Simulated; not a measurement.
# 2H-MoSSe bilayer (2H stacking) in a perpendicular field, part 2 of 2

What dipole does a perpendicular field induce in the 2H-MoSSe bilayer (2H stacking), and does the gap follow? A positive field points along +c.

Plane-wave DFT, PBE-D3(BJ), built-in PAW (the session's first sound run).

So far, gap along the path (eV): step 3 (single point, field 0) 0.870; step 5 (field -0.03 V/Å) 0.887; step 6 (field 0.15 V/Å) 0.780; step 7 (field 0.25 V/Å) 0.715; step 8 (field -0.25 V/Å) 0.994.

## 12. Response, atoms relaxed

This step: plane-wave DFT, PBE-D3(BJ), built-in PAW; response to a field along the normal, atoms relaxed.

The same analysis on the two relaxed runs holds the ionic part too; their mesh is coarser, so small differences from the held value can come from that.

Numbers from this step:

```
equivalent conductor thickness p/(ε₀AE) : 10.82 Å
distance between the outer atoms        : 9.459 Å
```

The dipole of the cell by applied field:

```
applied field (V/Å)  dipole of the cell (e·Å)
            -0.1000                    -0.123
             0.1000                   -0.0159
```

Local field over the applied field, running mean. From the potentials at -0.1 and 0.1 V/Å; running mean over 2.5 Å. The local field over applied field by z:

```
z (Å)  local field over applied field
  4.5                           0.998
  5.0                           0.995
  5.5                           0.986
  6.0                           0.962
  6.5                           0.910
  7.0                           0.816
  7.5                           0.624
  8.0                           0.438
  8.5                           0.254
  9.0                           0.148
  9.5                          0.0289
 10.0                          0.0153
 10.5                          0.0580
 11.0                          0.0488
 11.5                         -0.0118
 12.0                          0.0750
 12.5                           0.167
 13.0                           0.173
 13.5                           0.238
 14.0                           0.281
 14.5                           0.208
 15.0                          0.0719
 15.5                          0.0568
 16.0                           0.111
 16.5                          0.0688
 17.0                          0.0490
 17.5                           0.138
 18.0                           0.156
 18.5                           0.137
 19.0                           0.305
 19.5                           0.507
 20.0                           0.662
 20.5                           0.803
 21.0                           0.923
 21.5                           0.972
 22.0                           0.990
 22.5                           0.997
 23.0                           0.999
```

The induced electron density oscillates, so the rows of the table below give means over windows of 1 Å about each position, cut where the curve ends. Its maxima inside the range that stand out by 2 % of the span (Å: e/Å³ per V/Å): 7.6: 0.00213, 9.3: 0.0292, 11.2: 0.00414, 15.0: 0.0200, 16.4: 0.0124, 18.0: -0.00156. Its minima: 8.7: -0.0291, 10.3: -0.00516, 11.7: -0.00175, 15.4: -0.0176, 17.4: -0.0114, 19.3: -0.00600.

Electrons, planar mean, per unit field. Induced electron density against z; means over each step:

z (Å), induced electron density (e/Å³ per V/Å) and a bar from the least value:
```
        5     0.0000 #############
        6     0.0002 #############
        7     0.0012 ################
        8    -0.0009 ##########
        9     0.0005 ##############
       10     0.0000 #############
       11     0.0016 ##################
       12    -0.0005 ###########
       13     0.0011 ################
       14     0.0026 #####################
       15     0.0056 ##############################
       16     0.0008 ###############
       17    -0.0014 ########
       18    -0.0034 ##
       19    -0.0041 
       20    -0.0028 ####
       21    -0.0004 ###########
       22    -0.0001 #############
       23     0.0000 #############
```

The induced dipole is that of a conductor 10.82 Å thick.

## 13. Same geometry, cutoff 420 eV, functional LDA

This step: plane-wave DFT, LDA, built-in PAW.

The geometry is kept and the functional is LDA; other changes against the main runs: SCF threshold 1.0e-10 → 1.0e-09 eV, k-mesh 18×18×1 → 6×6×1 and no dispersion term, which doesn't act on the electrons.

The input, input.yaml:

```yaml
crystal:
  lattice:
    - [3.214508644, 0.0, 0.0]
    - [-1.607254322, 2.7838461464, 0.0]
    - [0.0, 0.0, 27.4574221067]
  atoms:
    - { symbol: Se, position: [0.3333333333, 0.6666666667, 0.3277802251] }
    - { symbol: Mo, position: [0.0, 0.0, 0.3900399694] }
    - { symbol: S, position: [0.3333333333, 0.6666666667, 0.4458625747] }
    - { symbol: Se, position: [0.0, 0.0, 0.5541124515] }
    - { symbol: Mo, position: [0.3333333333, 0.6666666667, 0.6163526806] }
    - { symbol: S, position: [0.0, 0.0, 0.6722197749] }
kpoints:
  mp_grid: { grid: [6, 6, 1] }
hamiltonian:
  xc: lda
scf:
  occupations: { method: fermi_dirac, width: 0.05 }
  convergence: { dr2_threshold: 1.0e-09 }
efield:
  axis: 3
  dipole_correction: true
  ramp_position: 0.97
  ramp_width: 0.06
  amplitude: 0.1
output:
  write_potential: true
  write_density: true
  volumetric_format: npy
```

Started as:

```bash
> dft run input.yaml --threads 4 --pin off --max-ram 6144MiB --backend cpu --events-out ev --progress --plain --runs-dir out
```

It took 3.5 s on 4 threads of Arm Neoverse V1, shared host; peak memory 0.55 GiB; 13 s of CPU time.

This step gave:

```
dipole along the normal : -0.01184 e·Å
```

The dipole is -0.0118 e·Å.

## 14. Same geometry, cutoff 420 eV, functional LDA (run 2)

The same run in the opposite field.

input.yaml: that of step 13 with these lines changed.

```diff
@@ -24,3 +24,3 @@
   ramp_width: 0.06
-  amplitude: 0.1
+  amplitude: -0.1
 output:
```

Elapsed: 3.5 s, on 4 threads; peak memory 0.55 GiB; 13 s of CPU time.

The dipole is -0.119 e·Å.

## 15. Response at this level

This step: plane-wave DFT, LDA, built-in PAW; response to a field along the normal, atoms held.

The two signs of the field give the slope at this level.

Numbers from this step:

| Item | Value |
| --- | --- |
| equivalent conductor thickness p/(ε₀AE) | 10.85 Å |
| distance between the outer atoms | 9.457 Å |

The induced dipole is that of a conductor 10.85 Å thick.

## 16. Same geometry, cutoff 420 eV, functional PBE

This step: plane-wave DFT, PBE, built-in PAW.

The geometry is kept and the functional is PBE; other changes against the main runs: SCF threshold 1.0e-10 → 1.0e-09 eV, k-mesh 18×18×1 → 6×6×1 and no dispersion term, which doesn't act on the electrons.

input.yaml: that of step 14 with these lines changed.

```diff
@@ -15,3 +15,3 @@
 hamiltonian:
-  xc: lda
+  xc: pbe
 scf:
@@ -24,3 +24,3 @@
   ramp_width: 0.06
-  amplitude: -0.1
+  amplitude: 0.1
 output:
```

It took 3.7 s on 4 threads; peak memory 0.57 GiB.

The dipole is -0.0157 e·Å.

## 17. Same geometry, cutoff 420 eV, functional PBE (run 2)

input.yaml: that of step 16 with these lines changed.

```diff
@@ -24,3 +24,3 @@
   ramp_width: 0.06
-  amplitude: 0.1
+  amplitude: -0.1
 output:
```

It took 3.7 s on 4 threads; peak memory 0.57 GiB; 14 s of CPU time.

The dipole is -0.123 e·Å.

## 18. Response at this level

This step: plane-wave DFT, PBE, built-in PAW; response to a field along the normal, atoms held.

The induced dipole is that of a conductor 10.81 Å thick.

## 19. Same geometry, cutoff 500 eV, functional r2SCAN

This step: plane-wave DFT, r2SCAN, built-in PAW.

The geometry is kept and the functional is r2SCAN; other changes against the main runs: SCF threshold 1.0e-10 → 1.0e-09 eV, cutoff 420 → 500, k-mesh 18×18×1 → 6×6×1 and no dispersion term, which doesn't act on the electrons.

input.yaml: that of step 17 with these lines changed.

```diff
@@ -15,3 +15,3 @@
 hamiltonian:
-  xc: pbe
+  xc: r2scan
 scf:
@@ -24,3 +24,3 @@
   ramp_width: 0.06
-  amplitude: -0.1
+  amplitude: 0.1
 output:
```

Elapsed: 8.3 s, on 4 threads; peak memory 0.99 GiB; 32 s of CPU time.

The dipole is -0.0167 e·Å.

## 20. Same geometry, cutoff 500 eV, functional r2SCAN (run 2)

input.yaml: that of step 19 with these lines changed.

```diff
@@ -24,3 +24,3 @@
   ramp_width: 0.06
-  amplitude: 0.1
+  amplitude: -0.1
 output:
```

It took 8.3 s on 4 threads; peak memory 0.99 GiB; 32 s of CPU time.

The dipole is -0.122 e·Å.

## 21. Response at this level

This step: plane-wave DFT, r2SCAN, built-in PAW; response to a field along the normal, atoms held.

The induced dipole is that of a conductor 10.70 Å thick.

## 22. Same geometry, cutoff 420 eV, functional HSE06

This step: plane-wave DFT, HSE06, built-in PAW.

The geometry is kept and the functional is HSE06; other changes against the main runs: SCF threshold 1.0e-10 → 1.0e-09 eV, k-mesh 18×18×1 → 6×6×1 and no dispersion term, which doesn't act on the electrons.

input.yaml: that of step 20 with these lines changed.

```diff
@@ -15,3 +15,3 @@
 hamiltonian:
-  xc: r2scan
+  xc: hse06
 scf:
@@ -24,3 +24,3 @@
   ramp_width: 0.06
-  amplitude: -0.1
+  amplitude: 0.1
 output:
```

Wall time 43 s (4 threads); peak memory 3.2 GiB.

The dipole is -0.0219 e·Å.

## 23. Same geometry, cutoff 420 eV, functional HSE06 (run 2)

input.yaml: that of step 22 with these lines changed.

```diff
@@ -24,3 +24,3 @@
   ramp_width: 0.06
-  amplitude: 0.1
+  amplitude: -0.1
 output:
```

Elapsed: 42 s, on 4 threads; peak memory 3.2 GiB; 2.7 min of CPU time.

The dipole is -0.127 e·Å.

## 24. The series together

Times are for 4 threads of Arm Neoverse V1, shared host. The series side by side:

| no. | functional | field | dipole along the normal (e·Å) | time | memory (GiB) |
| --- | --- | --- | --- | --- | --- |
| 1 | lda | 0.1 V/Å | -0.01184 | 3.5 s | 0.55 |
| 2 | lda | -0.1 V/Å | -0.1192 | 3.5 s | 0.55 |
| 3 | pbe | 0.1 V/Å | -0.01569 | 3.7 s | 0.57 |
| 4 | pbe | -0.1 V/Å | -0.1227 | 3.7 s | 0.57 |
| 5 | r2scan | 0.1 V/Å | -0.01670 | 8.3 s | 0.99 |
| 6 | r2scan | -0.1 V/Å | -0.1225 | 8.3 s | 0.99 |
| 7 | hse06 | 0.1 V/Å | -0.02187 | 43 s | 3.2 |
| 8 | hse06 | -0.1 V/Å | -0.1270 | 42 s | 3.2 |

## 25. Response at this level

This step: plane-wave DFT, HSE06, built-in PAW; response to a field along the normal, atoms held.

The induced dipole is that of a conductor 10.63 Å thick.

## 26. A changed input

This step: plane-wave DFT, PBE-D3(BJ), built-in PAW.

An input spoilt on purpose, to show how the run answers: it repeats the earlier run at 0.03 V/Å with efield.axis from 3 to 1, and scf.max_iter set to 75.

input.yaml, the sections that differ from step 23:

```yaml
kpoints:
  mp_grid: { grid: [18, 18, 1] }
  band_path:
    path: [[0, 0, 0], [0.5, 0, 0], [0.33333333, 0.33333333, 0], [0, 0, 0]]
    npoints: 16
hamiltonian:
  xc: pbe
  dispersion: d3bj
scf:
  occupations: { method: fermi_dirac, width: 0.05 }
  convergence: { dr2_threshold: 1.0e-10 }
  max_iter: 75
efield:
  axis: 1
  dipole_correction: true
  ramp_position: 0.97
  ramp_width: 0.06
  amplitude: 0.03
# crystal, output: as in step 23
```

Wall time 0.36 s (4 threads); peak memory 0.58 GiB.

The input was rejected at the start.

The program's message: “Error: efield: ion 1 (Mo) at fractional coordinate 0.0000 along the field axis lies inside the sawtooth ramp with 2 of the planes that the density is read on at each end, [0.8867, 0.1133] — the ramp m …”

The fault put into the input: the field along an axis without vacuum.

## 27. A changed input

Another changed input: it repeats the earlier run at 0.03 V/Å with scf.n_extra_bands to 16, basis.ecutrho_ratio to 12 and accuracy to low.

input.yaml: that of step 26 with these lines changed.

```diff
@@ -23,5 +23,5 @@
   convergence: { dr2_threshold: 1.0e-10 }
-  max_iter: 75
+  n_extra_bands: 16
 efield:
-  axis: 1
+  axis: 3
   dipole_correction: true
@@ -34 +34,4 @@
   volumetric_format: npy
+basis:
+  ecutrho_ratio: 12
+accuracy: low
```

Elapsed: 29 s, on 4 threads; peak memory 1.2 GiB; 1.9 min of CPU time.

| quantity | this run | earlier run | difference |
| --- | --- | --- | --- |
| dipole along the normal (e·Å) | -0.05346 | -0.05344 | -1.5e-5 |
| gap along the path (eV) | 0.8530 | 0.8530 | -3.0e-6 |
| smallest direct gap along the path (eV) | 1.025 | 1.025 | -7.0e-6 |

Nothing in the table moves by 0.01 in its unit (for the dipole 0.5 % and 5e-5 e·Å). The run took 16 SCF cycles against 17.

The change did no harm here.

## 28. Outcome

```
gap without field                             : 0.870 eV
ionisation energy, upper face                 : 5.84 eV
electron affinity, upper face                 : 4.97 eV
step between the vacuum levels                : 1.40 eV
equivalent conductor thickness, atoms held    : 10.8 Å
equivalent conductor thickness, atoms relaxed : 10.8 Å
equivalent conductor thickness, LDA           : 10.9 Å
equivalent conductor thickness, PBE           : 10.8 Å
equivalent conductor thickness, r2SCAN        : 10.7 Å
equivalent conductor thickness, HSE06         : 10.6 Å
```

What this shows: The induced dipole equals that of a perfect conductor 10.81 Å thick, while the outer atoms lie 9.46 Å apart; an out-of-plane ε follows only once a thickness t is chosen, by 1 − 1/ε = 10.81 Å / t. The two faces differ: the vacuum level above lies 1.40 eV higher than the one below. The gap goes from 0.87 eV to 0.99 eV at -0.25 V/Å. Across the functionals the thickness runs from 10.63 to 10.85 Å; those runs use a coarser k-mesh, so they are to be compared with each other. With the field reversed the gap is 0.71 eV at 0.25 V/Å. Semilocal functionals give gaps that are too small, and excitons are not included. Spin-orbit coupling is left out, which matters for the bands of elements this heavy.

[Logs are printed without paths, hosts, clocks, repeated set-up lines and the standing remarks that a program may print on its own settings, such as how far it seeks lower states.]

[Hosts, paths, dates, database ids (printed as entryN), source tags and the programs' standing remarks are cut or masked in the printed files.]

[Maps of the electrostatic potential energy from the program leave out the sawtooth potential of an applied field or a dipole correction, so their vacuum need not be flat; planar profiles and work functions include it.]
